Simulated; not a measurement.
# F on W(100): change of the work function

Wanted: Δφ(θ) for F/W(100), starting from the hollow site.

Program: an electronic-structure code. Level of theory: plane-wave DFT, PBE, built-in PAW. Results are calculated unless marked as measured.

Most raw output is cut from this account.

### Step 1. The structure

The cell holds 5 atoms: 5 W. Cell: a = 3.160 Å, b = 3.160 Å, c = 24.320 Å, α = 90.0°, β = 90.0°, γ = 90.0°. Vacuum lies along c.

### Step 2. The clean slab

The bare slab comes first, as the zero from which every change is counted. The two lowest layers are held at bulk places and the upper ones relax. The dipole correction removes the false field that a one-sided slab makes across the periodic vacuum, so each face gets a flat vacuum level of its own.

input.yaml reads:

```yaml
crystal:
  lattice:
    - [3.16, 0.0, 0.0]
    - [0.0, 3.16, 0.0]
    - [0.0, 0.0, 24.32]
  atoms:
    - { symbol: W, position: [0.0, 0.0, 0.3700657895] }
    - { symbol: W, position: [0.5, 0.5, 0.4350328947] }
    - { symbol: W, position: [0.0, 0.0, 0.5] }
    - { symbol: W, position: [0.5, 0.5, 0.5649671053] }
    - { symbol: W, position: [0.0, 0.0, 0.6299342105] }
kpoints:
  mp_grid: { grid: [12, 12, 1] }
hamiltonian:
  xc: pbe
scf:
  occupations: { method: fermi_dirac, width: 0.1 }
  convergence: { dr2_threshold: 1.0e-08 }
efield:
  axis: 3
  dipole_correction: true
  ramp_position: 0.97
  ramp_width: 0.06
relax:
  f_tol: 0.02
  max_steps: 60
  constraints: [{ sites: [0, 1] }]
output:
  write_potential: true
  write_density: true
  volumetric_format: npy
```

Launch:

```console
$ dft run input.yaml --threads 4 --pin off --max-ram 16384MiB --backend cpu --events-out ev --progress --plain --runs-dir out
```

Run time: 33 s. Hardware: 4 threads of Arm Neoverse V1, shared host; peak memory 0.61 GiB.

Relaxation path:

```tsv
step	energy less that of the first step (eV)	largest force component (eV/Å)
1	0.0000	1.5923
2	0.2389	2.9711
3	-0.1112	0.2016
4	-0.1130	0.0101
```

Relaxation step 2 was tried and not accepted.

Forces are held to the 8 operations that the run works with; a distortion that breaks them can't arise in this run.

The atoms that moved most (Å):

```tsv
atom	dx	dy	dz	length
W5	0.000	0.000	-0.086	0.086
W4	0.000	0.000	0.064	0.064
```

The relaxed structure:

```xyz
5
Lattice="3.1600 0.0000 0.0000 0.0000 3.1600 0.0000 0.0000 0.0000 24.3200" Properties=species:S:1:pos:R:3
W     0.0000    0.0000    9.0000
W     1.5800    1.5800   10.5800
W     0.0000    0.0000   12.1592
W     1.5800    1.5800   13.8038
W     0.0000    0.0000   15.2342
```

Numbers from this step:

* energy at zero smearing: -51918.9390 eV
* work function, upper face: 4.140 eV
* work function, lower face: 4.251 eV
* dipole along the normal: 0.006111 e·Å
* step between the vacuum levels: -0.1107 eV

Running mean over 1.58 Å of the planar mean; the ramp of the sawtooth is left out. The electron's electrostatic potential energy less the Fermi level by z:

```tsv
z (Å)	electron's electrostatic potential energy less the Fermi level (eV)
3.0	4.25
3.5	4.25
4.0	4.25
4.5	4.25
5.0	4.24
5.5	4.22
6.0	4.16
6.5	3.97
7.0	3.41
7.5	1.68
8.0	-2.58
8.5	-8.00
9.0	-11.3
9.5	-12.2
10.0	-12.4
10.5	-12.5
11.0	-12.6
11.5	-12.7
12.0	-12.6
12.5	-12.2
13.0	-12.0
13.5	-12.4
14.0	-13.4
14.5	-13.9
15.0	-13.0
15.5	-10.2
16.0	-5.21
16.5	-0.0115
17.0	2.77
17.5	3.68
18.0	3.99
18.5	4.09
19.0	4.12
19.5	4.13
20.0	4.14
20.5	4.14
21.0	4.14
```

The relaxation took 4 steps and lowered the energy by 0.11 eV; the largest force on the free atoms ends at 0.010 eV/Å.

The work function of the upper face is 4.14 eV.

### Step 3. The covered slab, k-mesh 4×4×1, coverage 0.111 ML

System of this step: W45F (F/W(100)). The cell holds 46 atoms: 45 W and 1 F. Its edges and angles: a = 9.480 Å, b = 9.480 Å, c = 24.834 Å, α = 90.0°, β = 90.0°, γ = 90.0°. Vacuum lies along c.

The clean slab as it ended is repeated in the plane and the adsorbate is set on one face; the cell's size fixes the coverage, and the k-mesh shrinks with it to keep the sampling density about even. Adsorbate and upper layers relax, since the dipole depends on the height.

input.yaml reads:

```yaml
crystal:
  lattice:
    - [9.48, 0.0, 0.0]
    - [0.0, 9.48, 0.0]
    - [0.0, 0.0, 24.8342063202]
  atoms:
    - { symbol: W, position: [0.0, 0.0, 0.3624033675] }
    - { symbol: W, position: [0.1666666667, 0.1666666667, 0.426025292] }
    - { symbol: W, position: [0.0, 0.0, 0.4896137372] }
    - { symbol: W, position: [0.1666666667, 0.1666666667, 0.5558376116] }
    - { symbol: W, position: [0.0, 0.0, 0.613436408] }
    - { symbol: W, position: [0.0, 0.3333333333, 0.3624033675] }
    - { symbol: W, position: [0.1666666667, 0.5, 0.426025292] }
    - { symbol: W, position: [0.0, 0.3333333333, 0.4896137372] }
[... 34 atom lines left out ...]
    - { symbol: W, position: [0.6666666667, 0.6666666667, 0.4896137372] }
    - { symbol: W, position: [0.8333333333, 0.8333333333, 0.5558376116] }
    - { symbol: W, position: [0.6666666667, 0.6666666667, 0.613436408] }
    - { symbol: F, position: [0.1666666667, 0.1666666667, 0.6375966325] }
kpoints:
  mp_grid: { grid: [4, 4, 1] }
hamiltonian:
  xc: pbe
scf:
  occupations: { method: fermi_dirac, width: 0.1 }
  convergence: { dr2_threshold: 1.0e-08 }
efield:
  axis: 3
  dipole_correction: true
  ramp_position: 0.97
  ramp_width: 0.06
relax:
  f_tol: 0.02
  max_steps: 60
  constraints:
    - { sites: [0, 1, 5, 6, 10, 11, 15, 16, 20, 21, 25, 26, 30, 31, 35, 36, 40, 41] }
output:
  write_potential: true
  write_density: true
  volumetric_format: npy
```

It took 64 min on 4 threads; peak memory 12 GiB.

This run has no spin polarisation although its electron count is odd.

The steps of the relaxation:

```tsv
step	energy less that of the first step (eV)	largest force component (eV/Å)
1	0.0000	4.1264
2	-0.7740	1.5553
3	-1.0758	0.4307
4	-1.1370	0.3486
5	-1.2851	0.6135
6	-1.5026	0.6310
7	-1.3223	1.8967
8	-1.6783	0.1467
9	-1.6887	0.4309
10	-1.7086	0.1940
11	-1.7307	0.2054
12	-1.7678	0.2961
13	-1.7762	0.0266
14	-1.7768	0.0126
```

Relaxation step 7 was tried and not accepted.

Forces are held to the 8 operations that the run works with; a distortion that breaks them can't arise in this run.

The atoms that moved most (Å):

```tsv
atom	dx	dy	dz	length
W5	-0.227	-0.227	0.060	0.327
W10	-0.227	0.227	0.060	0.327
W25	0.227	0.227	0.060	0.327
W20	0.227	-0.227	0.060	0.327
F46	0.000	0.000	0.323	0.323
W30	-0.228	0.000	0.066	0.238
W15	0.228	0.000	0.066	0.238
W35	0.000	0.228	0.066	0.238
```

Numbers from this step:

```yaml
energy_at_zero_smearing: -468079.5404 eV
work_function_upper_face: 4.328 eV
work_function_lower_face: 4.232 eV
dipole_along_the_normal: -0.04728 e·Å
step_between_the_vacuum_levels: 0.09519 eV
```

Running mean over 1.58 Å of the planar mean; the ramp of the sawtooth is left out. Electron's electrostatic potential energy less the Fermi level against z:

z (Å), electron's electrostatic potential energy less the Fermi level (eV) and a bar from the least value:
```
      3.5        4.2 ##############################
      4.0        4.2 ##############################
      4.5        4.2 ##############################
      5.0        4.2 ##############################
      5.5        4.2 ##############################
      6.0        4.1 ##############################
      6.5        4.0 #############################
      7.0        3.4 ############################
      7.5        1.7 #########################
      8.0       -2.6 ##################
      8.5       -8.0 #########
      9.0      -11.3 ###
      9.5      -12.1 ##
     10.0      -12.3 ##
     10.5      -12.5 #
     11.0      -12.6 #
     11.5      -12.6 #
     12.0      -12.6 #
     12.5      -12.4 ##
     13.0      -12.2 ##
     13.5      -12.4 #
     14.0      -13.0 
     14.5      -13.3 
     15.0      -12.8 #
     15.5      -10.8 ####
     16.0       -6.2 ############
     16.5       -0.8 #####################
     17.0        2.5 ###########################
     17.5        3.8 #############################
     18.0        4.2 ##############################
     18.5        4.3 ##############################
     19.0        4.3 ##############################
     19.5        4.3 ##############################
     20.0        4.3 ##############################
     20.5        4.3 ##############################
     21.0        4.3 ##############################
     21.5        4.3 ##############################
```

The relaxation took 14 steps and lowered the energy by 1.8 eV; the largest force on the free atoms ends at 0.013 eV/Å.

The covered face has 4.33 eV, +0.19 eV against the clean one; the bare back face has moved by -0.02 eV, a measure of how thin the slab is.

### Step 4. The covered slab, k-mesh 6×6×1, coverage 0.25 ML

System of this step: W20F (F/W(100)). The cell holds 21 atoms: 20 W and 1 F. Its edges and angles: a = 6.320 Å, b = 6.320 Å, c = 24.834 Å, α = 90.0°, β = 90.0°, γ = 90.0°. Vacuum lies along c.

Another coverage, to see how the dipoles act on each other as their distance changes.

input.yaml reads:

```yaml
crystal:
  lattice:
    - [6.32, 0.0, 0.0]
    - [0.0, 6.32, 0.0]
    - [0.0, 0.0, 24.8342063202]
  atoms:
    - { symbol: W, position: [0.0, 0.0, 0.3624033675] }
    - { symbol: W, position: [0.25, 0.25, 0.426025292] }
    - { symbol: W, position: [0.0, 0.0, 0.4896137372] }
    - { symbol: W, position: [0.25, 0.25, 0.5558376116] }
    - { symbol: W, position: [0.0, 0.0, 0.613436408] }
    - { symbol: W, position: [0.0, 0.5, 0.3624033675] }
    - { symbol: W, position: [0.25, 0.75, 0.426025292] }
    - { symbol: W, position: [0.0, 0.5, 0.4896137372] }
    - { symbol: W, position: [0.25, 0.75, 0.5558376116] }
    - { symbol: W, position: [0.0, 0.5, 0.613436408] }
    - { symbol: W, position: [0.5, 0.0, 0.3624033675] }
    - { symbol: W, position: [0.75, 0.25, 0.426025292] }
    - { symbol: W, position: [0.5, 0.0, 0.4896137372] }
    - { symbol: W, position: [0.75, 0.25, 0.5558376116] }
    - { symbol: W, position: [0.5, 0.0, 0.613436408] }
    - { symbol: W, position: [0.5, 0.5, 0.3624033675] }
    - { symbol: W, position: [0.75, 0.75, 0.426025292] }
    - { symbol: W, position: [0.5, 0.5, 0.4896137372] }
    - { symbol: W, position: [0.75, 0.75, 0.5558376116] }
    - { symbol: W, position: [0.5, 0.5, 0.613436408] }
    - { symbol: F, position: [0.25, 0.25, 0.6375966325] }
kpoints:
  mp_grid: { grid: [6, 6, 1] }
hamiltonian:
  xc: pbe
scf:
  occupations: { method: fermi_dirac, width: 0.1 }
  convergence: { dr2_threshold: 1.0e-08 }
efield:
  axis: 3
  dipole_correction: true
  ramp_position: 0.97
  ramp_width: 0.06
relax:
  f_tol: 0.02
  max_steps: 60
  constraints: [{ sites: [0, 1, 5, 6, 10, 11, 15, 16] }]
output:
  dos: { projected: true, e_range: [-8, 4] }
  write_potential: true
  write_density: true
  volumetric_format: npy
  elf: true
```

The job ended after 9.3 min (4 threads; peak memory 4.1 GiB; 37 min of CPU time).

Relaxation path:

```tsv
step	energy less that of the first step (eV)	largest force component (eV/Å)
1	0.0000	4.1426
2	-0.9186	1.4613
3	-0.9481	0.7496
4	-0.9862	1.3965
5	-1.1865	0.3032
6	-1.2175	0.0678
7	-1.2197	0.0238
8	-1.2197	0.0019
```

The run keeps the 8 symmetry operations that it works with, so distortions that break them were not tested.

The atoms that moved most (Å):

```tsv
atom	dx	dy	dz	length
F21	0.000	0.000	0.374	0.374
W20	0.177	0.177	0.065	0.259
W15	0.177	-0.177	0.065	0.259
W10	-0.177	0.177	0.065	0.259
W5	-0.177	-0.177	0.065	0.259
W19	0.000	0.000	-0.129	0.129
W3	0.022	0.022	0.017	0.035
W8	0.022	-0.022	0.017	0.035
```

Final coordinates:

```xyz
21
Lattice="6.3200 0.0000 0.0000 0.0000 6.3200 0.0000 0.0000 0.0000 24.8342" Properties=species:S:1:pos:R:3
W     0.0000    0.0000    9.0000
W     1.5800    1.5800   10.5800
W     0.0219    0.0219   12.1764
W     1.5800    1.5800   13.8387
W    -0.1770   -0.1770   15.2994
W     0.0000    3.1600    9.0000
W     1.5800    4.7400   10.5800
W     0.0219    3.1381   12.1764
W     1.5800    4.7400   13.8007
W    -0.1770    3.3370   15.2994
W     3.1600    0.0000    9.0000
W     4.7400    1.5800   10.5800
W     3.1381    0.0219   12.1764
W     4.7400    1.5800   13.8007
W     3.3370   -0.1770   15.2994
W     3.1600    3.1600    9.0000
W     4.7400    4.7400   10.5800
W     3.1381    3.1381   12.1764
W     4.7400    4.7400   13.6744
W     3.3370    3.3370   15.2994
F     1.5800    1.5800   16.2085
```

This step gave:

```yaml
energy_at_zero_smearing: -208484.2251 eV
work_function_upper_face: 4.200 eV
work_function_lower_face: 4.237 eV
dipole_along_the_normal: 0.008132 e·Å
step_between_the_vacuum_levels: -0.03684 eV
```

The density of states has structure finer than the step of the table below, so its rows give means over 0.25 eV, whole bins alone (the curve runs from -8 to 1.98 eV). Peaks (eV: height): -3.730: 36.1, -2.980: 38.3, -2.470: 51.3, -2.320: 39.1, -0.120: 35.3, 1.260: 34.8, 1.890: 38.9.

Density of states against energy, zero at the Fermi level; means over each step:

```tsv
energy (eV)	density of states (states/eV a cell)
-7.75	1.48
-7.50	1.58
-7.25	2.65
-7.00	9.96
-6.75	12.7
-6.50	5.92
-6.25	3.99
-6.00	6.83
-5.75	7.82
-5.50	9.54
-5.25	13.7
-5.00	14.2
-4.75	14.1
-4.50	13.3
-4.25	21.6
-4.00	28.8
-3.75	16.8
-3.50	15.0
-3.25	16.8
-3.00	31.0
-2.75	23.3
-2.50	27.5
-2.25	25.6
-2.00	23.0
-1.75	25.4
-1.50	20.6
-1.25	17.4
-1.00	16.7
-0.75	14.8
-0.50	20.8
-0.25	19.5
0.00	20.7
0.25	20.9
0.50	18.1
0.75	19.5
1.00	19.1
1.25	29.7
1.50	25.9
1.75	28.4
```

Projected DOS per atom over height of the atomic layer and energy from the Fermi level. Layers: W4 W4 W4 W4 W4 F from below.

Ten even steps from '_' (0.0 states/eV) to '@' (7.6 states/eV), each cell a mean:
```
::........__
::........__
..__..__..__
..______..__
::______..__
::______..__
..______..__
....____..__
..........__
..........__
..::......__
__........__
__......____
..........__
____....____
____....____
____..______
____________
__________..
__________@@
____________
____________
```
Columns: height of the atomic layer (Å) from 9 to 16.2 (not evenly spaced); rows upwards: energy from the Fermi level (eV) from -7.96 to 1.95.

Valence density in the ca plane at fractional y = 0.250, with atoms of W and F within 0.2 Å of it. It is the smooth field of the valence electrons, not physical close to the nuclei.

Values in units of 1e0 e/Å³, 9 rows by 16 columns, each cell a mean:
```
0.1 0.3 0.5 0.4 0.3 0.4 0.5 0.2 0.1 0.0 0.0 0.0 0.0 0.0 0.0 0.0
0.1 0.2 2.9 2.5 0.3 2.0 3.4 0.3 0.1 0.0 0.0 0.0 0.0 0.0 0.0 0.0
0.1 0.2 3.3 3.0 0.3 2.4 3.9 0.3 0.1 0.0 0.0 0.0 0.0 0.0 0.0 0.0
0.1 0.2 0.7 0.7 0.3 0.6 0.8 0.2 0.1 0.0 0.0 0.0 0.0 0.0 0.0 0.0
0.1 0.3 0.3 0.3 0.3 0.3 0.3 0.2 0.1 0.0 0.0 0.0 0.0 0.0 0.0 0.0
0.1 0.2 1.4 1.2 0.3 0.9 1.7 0.3 1.0 0.2 0.0 0.0 0.0 0.0 0.0 0.0
0.1 0.2 3.6 3.3 0.3 2.4 4.3 0.6 7.6 0.9 0.0 0.0 0.0 0.0 0.0 0.0
0.1 0.2 2.0 1.8 0.3 1.3 2.5 0.3 2.0 0.3 0.0 0.0 0.0 0.0 0.0 0.0
0.1 0.3 0.3 0.3 0.3 0.3 0.3 0.2 0.1 0.0 0.0 0.0 0.0 0.0 0.0 0.0
```
Columns run along c (16.0 Å, from fractional 0.31 to 0.96 of the cell), rows up along a (6.3 Å). Atoms in or near the plane, at fractional coordinates: W at (0.43, 0.25), W at (0.56, 0.25), W at (0.43, 0.75), W at (0.56, 0.75), F at (0.65, 0.25).

Electrostatic potential energy in the ca plane at fractional y = 0.250, with atoms of W and F within 0.2 Å of it. With pseudopotentials it is smooth inside the atoms' cores, unlike the true potential.

Ten even steps from '0' (-56 eV) to '9' (9 eV), each cell a mean:
```
99999998899999998899999999999999999999999999
99999876578999876678999999999999999999999999
99999741137999741137999999999999999999999999
99999610015898610015899999999999999999999999
99999610015898610015899999999999999999999999
99999741137999741137999999999999999999999999
99999876678999876678999999999999999999999999
99999998899999998899999999999999999999999999
99999999999999999999999999999999999999999999
99999987789999987789999999999999999999999999
99999863357999863357999889999999999999999999
99999720016899720015895348999999999999999999
99999610005898610004883127999999999999999999
99999720016899720015895348999999999999999999
99999863358999863357999889999999999999999999
99999988789999988789999999999999999999999999
99999999999999999999999999999999999999999999
```
Columns run along c (16.0 Å, from fractional 0.31 to 0.96 of the cell; values clipped at the 3rd and 97th percentile), rows up along a (6.3 Å). Atoms in or near the plane, at fractional coordinates: W at (0.43, 0.25), W at (0.56, 0.25), W at (0.43, 0.75), W at (0.56, 0.75), F at (0.65, 0.25).

ELF in the ca plane at fractional y = 0.250, with atoms of W and F within 0.2 Å of it. It is the smooth field of the valence electrons, not physical close to the nuclei.

Ten even steps from '0' (0.00) to '9' (0.79), each cell a mean:
```
45555542245555543245543210000000000000000000
44555433333565433333554321100000000000000000
34554368773454368863355432100000000000000000
34442384384242384483245432110000000000000000
34443384384243384483245432110000000000000000
34554367773454367763355432100000000000000000
44555433334565433333554321100000000000000000
45555543245555543345543210000000000000000000
45555554456545654455431100000000000000000000
44556532235555532233311332100000000000000000
34555346653465346653126886310000000000000000
34553377683253377684159999510000000000000000
34552273274243273274179699620000000000000000
34553377683354377683159999510000000000000000
34555345643465446653126886300000000000000000
44556532235555532233311332000000000000000000
45555554456545654455431100000000000000000000
```
Columns run along c (16.0 Å, from fractional 0.31 to 0.96 of the cell), rows up along a (6.3 Å). Atoms in or near the plane, at fractional coordinates: W at (0.43, 0.25), W at (0.56, 0.25), W at (0.43, 0.75), W at (0.56, 0.75), F at (0.65, 0.25).

The relaxation took 8 steps and lowered the energy by 1.2 eV; the largest force on the free atoms ends at 0.0019 eV/Å.

By hand: a sheet of dipoles makes a step −p/(ε₀A) in the electron's potential. With e/ε₀ = 180.95 V·Å, p = 0.008132 e·Å and A = 39.94 Å², that is −180.95 × (0.008132) / 39.94 = -0.037 eV, and the two vacuum levels of the run differ by -0.037 eV.

The covered face has 4.20 eV, +0.06 eV against the clean one; the bare back face has moved by -0.01 eV, a measure of how thin the slab is.

[end of part 1 of 2]

[Logs are printed without paths, hosts, clocks, repeated set-up lines and the standing remarks that a program may print on its own settings, such as how far it seeks lower states.]

[Hosts, paths, dates, database ids (printed as entryN), source tags and the programs' standing remarks are cut or masked in the printed files.]

[Maps of the electrostatic potential energy from the program leave out the sawtooth potential of an applied field or a dipole correction, so their vacuum need not be flat; planar profiles and work functions include it.]

[The density of states shown here was stored with 400 of the rows of the run's finer table, so its peaks can read low, often by over a quarter, or be missed, and its means over a window can be off by a tenth or more.]
